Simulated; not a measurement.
## 2H-MoSSe monolayer in a perpendicular field

Wanted: the out-of-plane response of the 2H-MoSSe monolayer. A positive field points along +c.

Calculated with an electronic-structure code; plane-wave DFT, PBE-D3(BJ), built-in PAW, in the first sound run; inputs show where later runs differ.

**1. The structure**

The cell holds 3 atoms: 1 Se, 1 Mo and 1 S. Cell: a = 3.250 Å, b = 3.250 Å, c = 21.393 Å, α = 90.0°, β = 90.0°, γ = 120.0°. Vacuum lies along c.

**2. Relaxing the slab**

The starting cell is a guess, so the in-plane lattice and the atoms are relaxed first, with the slab cut off from its images along the normal. The program lengthens the vector along the normal by itself, so c and the volume that it reports differ from the typed ones.

File input.yaml:

```yaml
crystal:
  lattice:
    - [3.25, 0.0, 0.0]
    - [-1.625, 2.8145825623, 0.0]
    - [0.0, 0.0, 21.3930713782]
  atoms:
    - { symbol: Se, position: [0.3333333333, 0.6666666667, 0.4206969556] }
    - { symbol: Mo, position: [0.0, 0.0, 0.5052301876] }
    - { symbol: S, position: [0.3333333333, 0.6666666667, 0.5793030444] }
  periodic: [true, true, false]
kpoints:
  mp_grid: { grid: [12, 12, 1] }
hamiltonian:
  xc: pbe
  dispersion: d3bj
scf:
  occupations: { method: fermi_dirac, width: 0.05 }
  convergence: { dr2_threshold: 1.0e-09 }
relax:
  f_tol: 0.004
  max_steps: 90
  cell: {}
output:
  write_potential: true
  write_density: true
  volumetric_format: npy
```

Started as:

```sh
> dft run input.yaml --threads 2 --pin off --max-ram 3072MiB --backend cpu --events-out ev --progress --plain --runs-dir out
```

Numbers of over 12 decimals in the logs are rounded to 6 here.

The log of the run:

```text
Warning: crystal.periodic: the lattice vector that does not repeat stood 0.000° off the slab's normal, 21.393 Å along it as the deck builds it. The run solves the slab on a vector along the normal, 30.586 Å long, with every atom where it was (on the deck's vector they left 18.00 Å outside them, and the widest stretch free of ions among them is 1.81 Å). A fractional position that the run reports is one of the run's ce [...]
Warning: relax.cell: scf.convergence.dr2_threshold = 1e-9 eV is looser than the 1.67247982601e-10 eV advised for a relaxation that steers and ends on the stress (1e-10 eV for each atom of the cell: 3, times the square of relax.cell.stress_2d_tol = 0.05 N/m over 13.4 Å (the atoms' height at the walk's start and 5 Å past either face), 3.733e-2 GPa, over a crystal's default 0.05). What an SCF threshold leaves in a stress goes as its square root, and in the free energy as the threshold itself, and one threshold admits the most on a small cell: [figures from the program's tests cut] Set scf.convergence.dr2_threshold to 1.67247982601e-10 eV or tighter. [rest of the remark cut]
crystal.periodic: the lattice vector that does not repeat stood 0.000° off the slab's normal, 21.393 Å along it as the deck builds it. The run solves the slab on a vector along the normal, 30.586 Å long, with every atom where it was (on the deck's vector they left 18.00 Å outside them, and the widest stretch free of ions among them is 1.81 Å). A fractional position that the run reports is one of the run's cell, which [...]
Engine: dft, x86_64-unknown-linux-gnu
Pseudopotentials: kind: paw
Pseudopotential: Se, paw, valence charge 16, recommended cutoff 420 eV (normal), Se.paw
Pseudopotential: Mo, paw, valence charge 14, recommended cutoff 420 eV (normal), Mo.paw
Pseudopotential: S, paw, valence charge 6, recommended cutoff 420 eV (normal), S.paw
Functional definition: PBE
  parameter kappa = 0.804
  parameter beta = 0.066725
  exchange = pbe_x(kappa = kappa, mu = beta*pi^2/3)
  correlation = pbe_c(beta = beta)
Crystal: 3 atoms, lattice volume = 279.783 Å³
Basis set: ecut = 420 eV, 5575 PW (Γ), exchange–correlation on 48×48×432 points (8 copies of the dense FFT grid, shifted against one another)
Bands: 22, of which v1, the nominal top of the filled ones, is band 18 counted from 1 (17 counted from 0)
Symmetry: 6 space group operations
Space group: P3m1 (ITA 156), of the structure as read, at distance tolerance 6.5e-5 Å
k-points: 19 of 144 (time reversal used)
Non-local potential: Se, projectors of the file, l = 0: 2, l = 1: 2, l = 2: 3, l = 3: 1
Non-local potential: Mo, projectors of the file, l = 0: 3, l = 1: 2, l = 2: 2, l = 3: 1
Non-local potential: S, projectors of the file, l = 0: 2, l = 1: 2, l = 2: 2
PAW form: soft (Blöchl's): semilocal exchange-correlation on the pseudo side does not see the compensation charge
PAW one-centre angular grid: Se, 590 points (default); XC on 64 Gauss nodes
PAW one-centre angular grid: Mo, 590 points (default); XC on 64 Gauss nodes
PAW one-centre angular grid: S, 110 points (default); XC on 64 Gauss nodes
Initial density: superposition of atomic densities (neutral atoms: chi_scale 0, normalization atom), corrected by the library's trained network
Initial wavefunctions: pseudopotential atomic-orbital guess
Functional: x = pbe(κ = 0.804, μ = 0.219515), c = pbe(β = 0.066725)
SCF iter   1: F=—  HF=-11330.359757 eV  |F-HF|=—  |Δ(HF+E_count)|=         —  Δρ=3.38e-3  dr2=2.33e-1  ethr=1.77e-3  ⟨swp⟩=13.4  Hψ=3267  notcnv=0
preconditioner: auto → Resta (q_TF=auto, 1.939 Å⁻¹)  ε∞=2.6  [insulator: Δε(μ)=1.397 eV  Ē_g=7.530 eV  σ=0.050 eV  W_gap=1.00  n_scr=18 (ndim 8)  ℏωp=9.4 eV  f_vac=0.765  D(μ)=0.00/eV (n_scr^D=0)  ε∞_Penn≈2.6  vacuum switching on, ρ_ref=4.1e-3 e/Å³]
SCF iter   2: F=—  HF=-11330.409020 eV  |F-HF|=—  |Δ(HF+E_count)|=   4.93e-2  Δρ=5.42e-3  dr2=8.04e-1  ethr=6.47e-4  ⟨swp⟩=4.3  Hψ=926  notcnv=0  recentre
SCF iter   3: F=—  HF=-11330.347535 eV  |F-HF|=—  |Δ(HF+E_count)|=   6.15e-2  Δρ=1.49e-3  dr2=4.80e-3  ethr=6.47e-4  ⟨swp⟩=3.1  Hψ=665  notcnv=0
SCF iter   4: F=—  HF=-11330.351648 eV  |F-HF|=—  |Δ(HF+E_count)|=   4.11e-3  Δρ=6.98e-4  dr2=4.18e-3  ethr=1.33e-5  ⟨swp⟩=3.9  Hψ=1145  notcnv=0
SCF iter   5: F=—  HF=-11330.351183 eV  |F-HF|=—  |Δ(HF+E_count)|=   4.65e-4  Δρ=2.20e-4  dr2=4.01e-4  ethr=1.16e-5  ⟨swp⟩=2.5  Hψ=479  notcnv=0
SCF iter   6: F=—  HF=-11330.351127 eV  |F-HF|=—  |Δ(HF+E_count)|=   5.62e-5  Δρ=1.28e-4  dr2=4.92e-5  ethr=1.11e-6  ⟨swp⟩=2.7  Hψ=715  notcnv=0
SCF iter   7: F=—  HF=-11330.351072 eV  |F-HF|=—  |Δ(HF+E_count)|=   5.50e-5  Δρ=2.52e-5  dr2=3.14e-6  ethr=1.37e-7  ⟨swp⟩=3.1  Hψ=867  notcnv=0
SCF iter   8: F=—  HF=-11330.351071 eV  |F-HF|=—  |Δ(HF+E_count)|=   3.86e-7  Δρ=9.39e-6  dr2=4.10e-7  ethr=8.72e-9  ⟨swp⟩=3.4  Hψ=935  notcnv=0
SCF iter   9: F=—  HF=-11330.351071 eV  |F-HF|=—  |Δ(HF+E_count)|=   1.60e-8  Δρ=1.88e-6  dr2=1.24e-8  ethr=1.14e-9  ⟨swp⟩=3.1  Hψ=845  notcnv=0
SCF iter  10: F=-11330.351071 eV  HF=-11330.351071 eV  |F-HF|=6.55e-10  |Δ(HF+E_count)|=   7.33e-9  Δρ=4.15e-7  dr2=6.62e-10  ethr=2.78e-12  ⟨swp⟩=11.4  Hψ=3951  notcnv=0
SCF 1 converged in 10 iterations: F = -11330.351071 eV  dr2 = 6.62e-10
  greatest PAW one-centre occupation: 1.000 electrons in one spin orbital (limit 2), on the Se atom at site 0 (counted from 0), in its partial waves of l = 2
relax step   1: F+E_penalty+E_count = -11330.35107143 eV  Δ(F+E_penalty+E_count) = +0.000e0 eV  max|allowed force component| = 1.534e0 eV/Å  Δτ_max = 0.0000 Å  P = -4.010 N/m  Ω = 279.783 Å³  fix = [c, alpha, beta]  reactions: c +0.000 N/m  (10 SCF iters, accepted)
Crystal: 3 atoms, lattice volume = 277.825 Å³
Basis set: ecut = 420 eV, 5527 PW (Γ), exchange–correlation on 48×48×432 points (8 copies of the dense FFT grid, shifted against one another)
Initial density: handed on by an earlier stage of this run
Initial wavefunctions: those handed on with the density
iter 1 solved again at ethr=4.60e-4 eV; its pass at ethr=3.10e-3 eV (dr2=1.66e-1 eV) is discarded
SCF iter   1: F=—  HF=-11330.327998 eV  |F-HF|=—  |Δ(HF+E_count)|=         —  Δρ=6.45e-3  dr2=1.68e-1  ethr=4.60e-4  ⟨swp⟩=2.4  Hψ=3350  notcnv=0
preconditioner: auto → Resta (q_TF=auto, 1.941 Å⁻¹)  ε∞=2.4  [insulator: Δε(μ)=1.119 eV  Ē_g=8.123 eV  σ=0.050 eV  W_gap=1.00  n_scr=18 (ndim 8)  ℏωp=9.5 eV  f_vac=0.778  D(μ)=0.00/eV (n_scr^D=0)  ε∞_Penn≈2.4  vacuum switching on, ρ_ref=4.8e-3 e/Å³]
SCF iter   2: F=—  HF=-11330.319456 eV  |F-HF|=—  |Δ(HF+E_count)|=   8.54e-3  Δρ=4.49e-3  dr2=1.35e-1  ethr=4.60e-4  ⟨swp⟩=3.4  Hψ=809  notcnv=0
[...]
SCF iter   2: F=—  HF=-11330.489012 eV  |F-HF|=—  |Δ(HF+E_count)|=   3.23e-3  Δρ=2.81e-3  dr2=6.82e-2  ethr=1.85e-4  ⟨swp⟩=3.3  Hψ=780  notcnv=0
SCF iter   3: F=—  HF=-11330.481294 eV  |F-HF|=—  |Δ(HF+E_count)|=   7.72e-3  Δρ=1.46e-3  dr2=6.20e-3  ethr=1.85e-4  ⟨swp⟩=2.3  Hψ=583  notcnv=0
SCF iter   4: F=—  HF=-11330.481699 eV  |F-HF|=—  |Δ(HF+E_count)|=   4.05e-4  Δρ=7.48e-4  dr2=6.10e-3  ethr=1.72e-5  ⟨swp⟩=2.8  Hψ=868  notcnv=0
SCF iter   5: F=—  HF=-11330.481167 eV  |F-HF|=—  |Δ(HF+E_count)|=   5.33e-4  Δρ=2.87e-4  dr2=3.35e-4  ethr=1.69e-5  ⟨swp⟩=2.1  Hψ=485  notcnv=0
SCF iter   6: F=—  HF=-11330.481172 eV  |F-HF|=—  |Δ(HF+E_count)|=   4.99e-6  Δρ=1.28e-4  dr2=1.38e-4  ethr=9.29e-7  ⟨swp⟩=3.5  Hψ=932  notcnv=0
SCF iter   7: F=—  HF=-11330.481150 eV  |F-HF|=—  |Δ(HF+E_count)|=   2.13e-5  Δρ=2.43e-5  dr2=2.46e-6  ethr=3.82e-7  ⟨swp⟩=2.8  Hψ=695  notcnv=0
SCF iter   8: F=—  HF=-11330.481165 eV  |F-HF|=—  |Δ(HF+E_count)|=   1.50e-5  Δρ=9.78e-6  dr2=3.51e-7  ethr=6.83e-9  ⟨swp⟩=3.4  Hψ=861  notcnv=0
SCF iter   9: F=—  HF=-11330.481165 eV  |F-HF|=—  |Δ(HF+E_count)|=   1.08e-7  Δρ=4.26e-6  dr2=1.22e-7  ethr=9.74e-10  ⟨swp⟩=3.3  Hψ=759  notcnv=0
SCF iter  10: F=—  HF=-11330.481165 eV  |F-HF|=—  |Δ(HF+E_count)|=   1.67e-8  Δρ=6.26e-7  dr2=2.27e-9  ethr=3.38e-10  ⟨swp⟩=2.8  Hψ=837  notcnv=0
SCF iter  11: F=—  HF=-11330.481166 eV  |F-HF|=—  |Δ(HF+E_count)|=   2.23e-9  Δρ=3.56e-7  dr2=1.49e-9  ethr=2.78e-12  ⟨swp⟩=13.2  Hψ=3537  notcnv=0
SCF iter  12: F=-11330.481166 eV  HF=-11330.481166 eV  |F-HF|=2.86e-10  |Δ(HF+E_count)|=  2.49e-10  Δρ=9.41e-8  dr2=3.38e-11  ethr=2.78e-12  ⟨swp⟩=10.2  Hψ=2664  notcnv=0
SCF 3 converged in 12 iterations: F = -11330.481166 eV  dr2 = 3.38e-11
relax step   3: F+E_penalty+E_count = -11330.48116550 eV  Δ(F+E_penalty+E_count) = -1.301e-1 eV  max|allowed force component| = 2.609e-1 eV/Å  Δτ_max = 0.0688 Å  P = -0.505 N/m  Ω = 274.279 Å³  energy of the carried Pulay correction = +1.290e-4 eV  fix = [c, alpha, beta]  reactions: c -0.000 N/m  (12 SCF iters, accepted)
[...]
relax step   4: F+E_penalty+E_count = -11330.48437023 eV  Δ(F+E_penalty+E_count) = -3.205e-3 eV  max|allowed force component| = 4.530e-2 eV/Å  Δτ_max = 0.0168 Å  P = +0.055 N/m  Ω = 274.239 Å³  energy of the carried Pulay correction = +1.300e-4 eV  fix = [c, alpha, beta]  reactions: c +0.000 N/m  (9 SCF iters, accepted)
[...]
relax step   5: F+E_penalty+E_count = -11330.48446159 eV  Δ(F+E_penalty+E_count) = -9.136e-5 eV  max|allowed force component| = 1.501e-3 eV/Å  Δτ_max = 0.0026 Å  P = -0.001 N/m  Ω = 274.154 Å³  energy of the carried Pulay correction = +1.320e-4 eV  fix = [c, alpha, beta]  reactions: c -0.000 N/m  (7 SCF iters, accepted)
Initial wavefunctions: pseudopotential atomic-orbital guess (no wavefunctions were taken with the density)
iter 1 solved again at ethr=6.61e-8 eV; its pass at ethr=3.10e-3 eV (dr2=2.38e-5 eV) is discarded
SCF iter   1: F=—  HF=-11330.484285 eV  |F-HF|=—  |Δ(HF+E_count)|=         —  Δρ=1.23e-5  dr2=6.02e-8  ethr=6.61e-8  ⟨swp⟩=6.9  Hψ=5568  notcnv=0
preconditioner: auto → Resta (q_TF=auto, 1.945 Å⁻¹)  ε∞=2.4  [insulator: Δε(μ)=1.672 eV  Ē_g=7.919 eV  σ=0.050 eV  W_gap=1.00  n_scr=18 (ndim 8)  ℏωp=9.5 eV  f_vac=0.770  D(μ)=0.00/eV (n_scr^D=0)  ε∞_Penn≈2.4  vacuum switching on, ρ_ref=4.5e-3 e/Å³]
SCF iter   2: F=—  HF=-11330.484321 eV  |F-HF|=—  |Δ(HF+E_count)|=   3.55e-5  Δρ=6.16e-6  dr2=1.52e-8  ethr=1.67e-10  ⟨swp⟩=4.2  Hψ=1094  notcnv=0
SCF iter   3: F=—  HF=-11330.484321 eV  |F-HF|=—  |Δ(HF+E_count)|=   1.50e-8  Δρ=1.47e-6  dr2=6.63e-9  ethr=4.23e-11  ⟨swp⟩=2.8  Hψ=830  notcnv=0
SCF iter   4: F=—  HF=-11330.484321 eV  |F-HF|=—  |Δ(HF+E_count)|=  7.75e-10  Δρ=8.63e-7  dr2=4.84e-9  ethr=1.84e-11  ⟨swp⟩=3.1  Hψ=719  notcnv=0
SCF iter   5: F=-11330.484321 eV  HF=-11330.484321 eV  |F-HF|=1.53e-10  |Δ(HF+E_count)|=  2.40e-10  Δρ=3.25e-7  dr2=5.84e-10  ethr=2.78e-12  ⟨swp⟩=14.5  Hψ=3742  notcnv=0
SCF 6 converged in 5 iterations: F = -11330.484321 eV  dr2 = 5.84e-10
relax step   6: F+E_penalty+E_count = -11330.48432095 eV  Δ(F+E_penalty+E_count) = +1.406e-4 eV  max|allowed force component| = 1.462e-3 eV/Å  Δτ_max = 0.0000 Å  P = +0.001 N/m  Ω = 274.154 Å³  fix = [c, alpha, beta]  reactions: c +0.000 N/m  stress off target by 7.26e-4 N/m on what of the cell is left free  SCF on the basis re-selected at this cell (its energy is not comparable with the rows above)  (5 SCF iters)
basis re-selected at this cell: Δ(F+E_penalty+E_count) = +1.406e-4 eV, ΔP = +0.001 N/m vs the last step (what re-selecting the basis moved, of the pressure what is left beyond the Pulay correction that the steps carried, after the strain that the cell walked since its last selection, with what the two solves' SCF thresholds leave and, on support functions, any second-order correction that the steps lacked; it is no m [...]
WARN: The output density's exchange-correlation potential varies sharply where the density is thin. Do not read a vacuum level from v_tot or v_xc, or from such a field of the output density. On a cell that repeats whose density bears no net charge and no dipole along the vacuum's axis use v_es (v_loc + v_h of the components); under efield.dipole_correction with no amplitude use v_es + v_field, which holds any externa [...]
SCF converged after 5 iterations
Free energy (F): -11330.484321 eV
Harris-Foulkes:  -11330.484321 eV  (|F-HF|=1.53e-10)
Internal energy: -11330.484321 eV  (E = F + TS)
E sigma→0 (E₀):  -11330.484321 eV
Fermi energy:    -4.794136 eV
--- Per-component energies (eV) ---
  E_band       = -1096.495944
  E_kinetic    = 667.846526
  E_local      = -83983.420950  (includes V_loc(G=0)·N_el)
  E_nonlocal   = -424.494003
  E_hartree    = 41494.591252
  E_xc         = -385.671298
  E_vxc        = -415.800428  (∫ρ·V_xc dr)
  E_paw        = -5712.777507  (= ΣΔE_a)
  E_vpaw       = 70.194057  (= ΣTr[D̂ρ^β])
  E_aug_tail   = -0.000558  (compensation charges beyond the density's cutoff)
  E_ewald      = 37014.442430
  E_disp       = -1.000211  (pairwise vdW)
  E_smearing   = -0.000000  (= −TS)
  E_closure    = -0.000000  (closes the sum)
  Σ components = -11330.484321   (vs F -11330.484321, Δ=0.00e0)
--- Forces (eV/Å), atoms counted from 1 ---
  atom   1  Se     0.00000000    -0.00000000     0.00030231
  atom   2  Mo    -0.00000000     0.00000000     0.00115861
  atom   3  S      0.00000000    -0.00000000    -0.00146268
  max |Σ_I F_I| component: 1.76e-6 eV/Å
--- 2D stress c σ (N/m, compression-positive) ---
        0.000726      -0.000000      -0.000000
       -0.000000       0.000726      -0.000000
       -0.000000      -0.000000       0.000000
  P = ½ c Tr σ = 0.0007 N/m
--- Band table (eV; the first three rows and the last of 19) ---
  k-point 0: bands = [... 14 lower, -7.6120, -6.7574, -6.7574, -5.7049, -2.7310, -2.7310, -2.3963, -2.3963]
  k-point 1: bands = [... 14 lower, -7.7963, -6.8952, -6.6982, -5.7303, -2.9158, -2.8034, -2.6506, -2.4535]
  k-point 2: bands = [... 14 lower, -7.8200, -7.1259, -6.7660, -5.9132, -3.4737, -2.9971, -2.9031, -2.1591]
  k-point 18: bands = [... 14 lower, -9.0790, -8.5581, -7.7733, -5.6176, -3.9459, -2.8069, -2.2310, -0.8730]
  the weakly bound empty levels are not read free of the cell's end (no_gap_told)
--- Relaxed structure (5 steps of the walk, 4 accepted, 1 SCFs on fresh bases) ---
  F+E_penalty+E_count = -11330.48432095 eV   max|allowed force component| = 1.462e-3 eV/Å   (the final SCF, on the basis selected at the relaxed cell)
  cell:  # Å, volume = 274.1537 Å³
    - [3.217136, -2.432451538056799e-18, 0]
    - [-1.608568, 2.786121, 0]
    - [0, 0, 30.586143]
  atoms:
    - { symbol: Se, position: [0.333333, 0.666667, 0.296965] }
    - { symbol: Mo, position: [2.4671622769088904e-17, 4.934324553817781e-17, 0.352852] }
    - { symbol: S, position: [0.333333, 0.666667, 0.402996] }
```

Wall time 27 s (2 threads of Intel Xeon 6975P-C (Granite Rapids), shared host); peak memory 0.59 GiB; 51 s of CPU time.

Step by step:

```tsv
step	energy less that of the first step (eV)	largest force component (eV/Å)	volume (Å³)
1	0.0000	1.5340	279.78
2	0.0504	2.5484	277.82
3	-0.1301	0.2609	274.28
4	-0.1333	0.0453	274.24
5	-0.1334	0.0015	274.15
6*	-0.1333	0.0015	274.15
```

Relaxation steps marked * repeat the geometry before them on a plane-wave basis chosen anew for their cell, so energy and pressure can jump there. Relaxation step 2 was tried and not accepted.

The run keeps the 6 symmetry operations that it works with, so distortions that break them were not tested.

```tsv
cell as run	before	after	change
a (Å)	3.250	3.217	-1.0 %
b (Å)	3.250	3.217	-1.0 %
```

The atoms that moved most (Å, along periodic axes as changes of fractional coordinates times the final cell, across vacuum about the mean position):

```tsv
atom	dx	dy	dz	length
Se1	0.000	0.000	0.083	0.083
S3	0.000	0.000	-0.067	0.067
Mo2	0.000	0.000	-0.016	0.016
```

Final coordinates:

```xyz
3
Lattice="3.2171 0.0000 0.0000 -1.6086 2.7861 0.0000 0.0000 0.0000 30.5861" Properties=species:S:1:pos:R:3
Se    0.0000    1.8574    9.0830
Mo    0.0000    0.0000   10.7924
S     0.0000    1.8574   12.3261
```

The lattice constant a goes from 3.250 to 3.217 Å.

[end of part 1 of 3]

[Logs are printed without paths, hosts, clocks, repeated set-up lines and the standing remarks that a program may print on its own settings, such as how far it seeks lower states.]

[Hosts, paths, dates, database ids (printed as entryN), source tags and the programs' standing remarks are cut or masked in the printed files.]

[Maps of the electrostatic potential energy from the program leave out the sawtooth potential of an applied field or a dipole correction, so their vacuum need not be flat; planar profiles and work functions include it.]
